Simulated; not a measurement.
# Structural relaxation of random alloy of the zinc-blende GaP-InP line, x = 0.125 (64 atoms), part 3 of 3

How does random alloy of the zinc-blende GaP-InP line, x = 0.125 (64 atoms) relax, and what do bonds, charges and levels look like afterwards?

Kohn-Sham DFT, PBE, PAW (set soft_2), plane waves.

The cell: 28 Ga, 32 P and 4 In. The host structure and its lattice constant were typed by rule, without a check against the phase diagram. Only the Γ point is sampled in the main run, in a cell whose shortest periodic width is 11 Å.

So far. Step 6 (K-mesh 2×2×2): Forces differ from those of the single point at the relaxed geometry by 7.6 meV/Å r.m.s.; the energy by -72 meV/atom, the pressure by -0.31 GPa and the gap by +0.013 eV. It took 4.1 min and 8 cycles; the reference's time can't be set against it, since the two runs asked for unlike analyses. Step 7 (Functional HSE06): Forces differ from those of the single point at the relaxed geometry by 16 meV/Å r.m.s.; the pressure by -1.9 GPa and the gap by +0.94 eV.

### Step 8. Functional r2SCAN (500 eV)

The meta-GGA r2SCAN uses the kinetic energy density as well as the density and its gradient. Besides, the cutoff goes from 420 to 500 eV.

This step: Kohn-Sham DFT, r2SCAN, PAW (set soft_2), plane waves.

input.yaml reads:

```yaml
crystal:
  lattice:
    - [11.13402, 0.00173, 0.00083]
    - [0.00173, 11.14304, 1.0e-05]
    - [0.00083, 1.0e-05, 11.14066]
  atoms:
    [... the 64 atom lines of step 5 ...]
kpoints:
  mp_grid: { grid: [1, 1, 1] }
hamiltonian:
  xc: r2scan
scf:
  occupations: { method: fermi_dirac, width: 0.025 }
output:
  forces: true
  stress: true
  populations: true
  dos:
    method: { smearing: { sigma: 0.08 } }
    de: 0.05
    projected: { site_lists: { Ga: [Ga], In: [In], P: [P] } }
  eigenvalues: true
```

Launch:

```
$ dft run input.yaml --threads 4 --pin off --max-ram 8192MiB --backend cpu --events-out ev --progress --plain --runs-dir out
```

Numbers of over 12 decimals in the logs are rounded to 6 here.

Output:

```text
[...]
Crystal: 64 atoms, lattice volume = 1382.186 Å³
Basis set: ecut = 500 eV, 35033 PW (Γ), exchange–correlation on 360×360×360 points (64 copies of the dense FFT grid, shifted against one another)
Bands: 352, of which v1, the nominal top of the filled ones, is band 288 counted from 1 (287 counted from 0)
Symmetry: 1 space group operations
[...]
k-points: 1
[...]
SCF iter   1: F=—  HF=-152894.723784 eV  |F-HF|=—  |Δ(HF+E_count)|=         —  Δρ=8.90e-3  dr2=4.69e-1  dr2_τ=2.48e-1  ethr=1.77e-3  ⟨swp⟩=8.0  Hψ=1498  notcnv=0  defer=4
[...]
SCF iter   8: F=—  HF=-152895.089047 eV  |F-HF|=—  |Δ(HF+E_count)|=   2.06e-7  Δρ=3.05e-6  dr2=2.16e-7  dr2_τ=1.95e-9  ethr=1.98e-10  ⟨swp⟩=2.0  Hψ=587  notcnv=0  defer=53
SCF iter   9: F=-152895.089047 eV  HF=-152895.089047 eV  |F-HF|=2.59e-9  |Δ(HF+E_count)|=   7.21e-8  Δρ=8.23e-7  dr2=1.24e-8  dr2_τ=1.81e-10  ethr=1.74e-11  ⟨swp⟩=17.0  Hψ=1965  notcnv=0
SCF 1 converged in 9 iterations: F = -152895.089047 eV  dr2 = 1.24e-8
[...]
SCF converged after 9 iterations
Free energy (F): -152895.089047 eV
[...]
Internal energy: -152895.089047 eV  (E = F + TS)
E sigma→0 (E₀):  -152895.089047 eV
Fermi energy:    7.381744 eV
[...]
Σ components = -152895.089047   (vs F -152895.089047, Δ=0.00e0)
--- Forces (eV/Å), atoms counted from 1 ---
  atom   1  Ga     0.00019031    -0.00082913     0.00286395
  atom   2  P      0.00800499     0.00967442     0.00054915
  atom   3  Ga     0.00028640    -0.01325454     0.01487233
  atom   4  P     -0.00373431    -0.01448009    -0.00173734
[...]
atom  64  P      0.00230249    -0.00512990     0.01498614
  max |Σ_I F_I| component: 5.29e-6 eV/Å
--- Stress (GPa, compression-positive) ---
       -2.307308       0.000036       0.001681
        0.000036      -2.309184       0.000116
        0.001681       0.000116      -2.307318
  P = ⅓ Tr σ = -2.3079 GPa (-23.079 kbar)
--- Band table (eV) ---
[...]
--- Löwdin populations: 64 sites ---
  site symbol       q [e]
     0     Ga     12.8918
     1      P      5.0478
     2     Ga     12.9065
[...]
63      P      5.0485
  spilling = 0.002772 (of n_electrons = 576.000000)
```

The job ended after 70 s (4 threads of Arm Neoverse V1, shared host; peak memory 4.1 GiB; 4.4 min of CPU time).

Geometry and reference: those of the single point at the relaxed geometry.

Forces differ from those of the single point at the relaxed geometry by 8.0 meV/Å r.m.s.; the pressure by -2.3 GPa and the gap by +0.45 eV. It took 70 s and 9 cycles; the reference's time can't be set against it, since the two runs asked for unlike analyses.

### Step 9. Functional PBEsol

PBEsol restores the gradient expansion of exchange for slowly varying densities and usually gives shorter bonds in solids than PBE.

This step: Kohn-Sham DFT, PBEsol, PAW (set soft_2), plane waves.

input.yaml, as its differences from that of step 8:

```diff
@@ -10,3 +10,3 @@
 hamiltonian:
-  xc: r2scan
+  xc: pbesol
 scf:
```

Output:

```text
[...]
Crystal: 64 atoms, lattice volume = 1382.186 Å³
Basis set: ecut = 420 eV, 27081 PW (Γ), exchange–correlation on 150×150×150 points (8 copies of the dense FFT grid, shifted against one another)
Bands: 352, of which v1, the nominal top of the filled ones, is band 288 counted from 1 (287 counted from 0)
Symmetry: 1 space group operations
[...]
k-points: 1
[...]
SCF iter   1: F=—  HF=-150611.056054 eV  |F-HF|=—  |Δ(HF+E_count)|=         —  Δρ=2.49e-3  dr2=1.21e-1  ethr=1.77e-3  ⟨swp⟩=7.0  Hψ=1481  notcnv=0  defer=9
[...]
SCF iter   7: F=—  HF=-150610.950258 eV  |F-HF|=—  |Δ(HF+E_count)|=   4.08e-6  Δρ=6.17e-6  dr2=3.84e-7  ethr=5.23e-10  ⟨swp⟩=2.0  Hψ=587  notcnv=0  defer=53
SCF iter   8: F=-150610.950258 eV  HF=-150610.950258 eV  |F-HF|=3.50e-8  |Δ(HF+E_count)|=   8.71e-8  Δρ=2.32e-6  dr2=6.74e-8  ethr=1.74e-11  ⟨swp⟩=19.0  Hψ=2179  notcnv=0
SCF 1 converged in 8 iterations: F = -150610.950258 eV  dr2 = 6.74e-8
[...]
SCF converged after 8 iterations
Free energy (F): -150610.950258 eV
[...]
Internal energy: -150610.950258 eV  (E = F + TS)
E sigma→0 (E₀):  -150610.950258 eV
Fermi energy:    7.217145 eV
[...]
Σ components = -150610.950258   (vs F -150610.950258, Δ=0.00e0)
--- Forces (eV/Å), atoms counted from 1 ---
  atom   1  Ga     0.00026589     0.00072856     0.00094752
  atom   2  P      0.00174352     0.00323216    -0.00176913
  atom   3  Ga     0.00040065    -0.00591228     0.00826302
  atom   4  P      0.00643332     0.00115541    -0.00550621
[...]
atom  64  P      0.00142627    -0.00161879     0.00407330
  max |Σ_I F_I| component: 3.98e-6 eV/Å
--- Stress (GPa, compression-positive) ---
       -2.818895      -0.001580      -0.000758
       -0.001580      -2.823267       0.000209
       -0.000758       0.000209      -2.821710
  P = ⅓ Tr σ = -2.8213 GPa (-28.213 kbar)
--- Band table (eV) ---
[...]
--- Löwdin populations: 64 sites ---
  site symbol       q [e]
     0     Ga     12.9407
     1      P      5.0042
     2     Ga     12.9556
[...]
63      P      5.0049
  spilling = 0.002502 (of n_electrons = 576.000000)
```

Wall time 26 s (4 threads); peak memory 1.7 GiB.

Geometry and reference: those of the single point at the relaxed geometry.

Forces differ from those of the single point at the relaxed geometry by 4.3 meV/Å r.m.s.; the pressure by -2.8 GPa and the gap by -0.084 eV.

### Step 10. Cost against change

Differences are against the single point at the relaxed geometry (Kohn-Sham DFT, PBE, PAW (set soft_2), plane waves), whose r.m.s. force component is 0.00137 eV/Å. Energies are set beside the reference only for runs with its functional, potentials and electron count. Times are for 4 threads of Arm Neoverse V1, shared host. The reference's time includes grids, which some other runs skip.

```csv
run,"Δ force, r.m.s. (meV/Å)",Δ energy (meV/atom),Δ pressure (GPa),Δ gap (eV),cycles,time,host memory (GiB)
reference,-,-,-,-,8,28 s,1.6
k-mesh 2×2×2,7.59,-72.2,-0.307,0.0132,8,4.1 min,5.8
functional HSE06,15.7,-,-1.87,0.938,23,7.4 min,3.8
functional r2SCAN (500 eV),8.00,-,-2.31,0.455,9,70 s,4.1
functional PBEsol,4.32,-,-2.82,-0.0841,8,26 s,1.7
```

### Step 11. What came out

```yaml
energy_change_in_the_relaxation: -30.59 meV/atom
r_m_s_displacement: 0.08 Å
largest_displacement: 0.211 Å
free_energy_per_atom: -2383.0999 eV/atom
density: 4.088 g/cm³
pressure: 0.002813 GPa
r_m_s_force_component: 0.00137 eV/Å
spacing_of_highest_filled_and_lowest_empty_level: 1.279 eV
wall_time_of_the_7_dft_runs: 15 min
```

What this shows: Relaxation lowers the energy by 30.6 meV/atom and moves atoms by 0.08 Å r.m.s.; the r.m.s. force component goes from 0.51 to 0.0014 eV/Å. Displacements are taken in the final cell, so they leave out its strain. By the final cutoffs no bond was broken or made. The cell grew by 0.2 % in volume. From the first step to the last the energy fell by 1.957 eV, across changes of basis, and the largest move was 0.21 Å (P16). The P-In bonds change most in mean length: from 2.412 Å (spread 0.022) to 2.542 Å (spread 0.008). With the cutoffs above, all Ga atoms have 4, all In atoms have 4 and all P atoms have 4 bonded neighbours. The highest filled and lowest empty levels differ by 1.28 eV (at Γ alone); a semilocal functional tends to put such gaps too low.

Among the changes of functional, dispersion, potentials or spin set against this reference, functional HSE06 moves the forces most, by 16 meV/Å r.m.s. The gap changes by +0.94 eV with HSE06.

[Logs are printed without paths, hosts, clocks, repeated set-up lines and the standing remarks that a program may print on its own settings, such as how far it seeks lower states.]

[Hosts, paths, dates, database ids (printed as entryN), source tags and the programs' standing remarks are cut or masked in the printed files.]
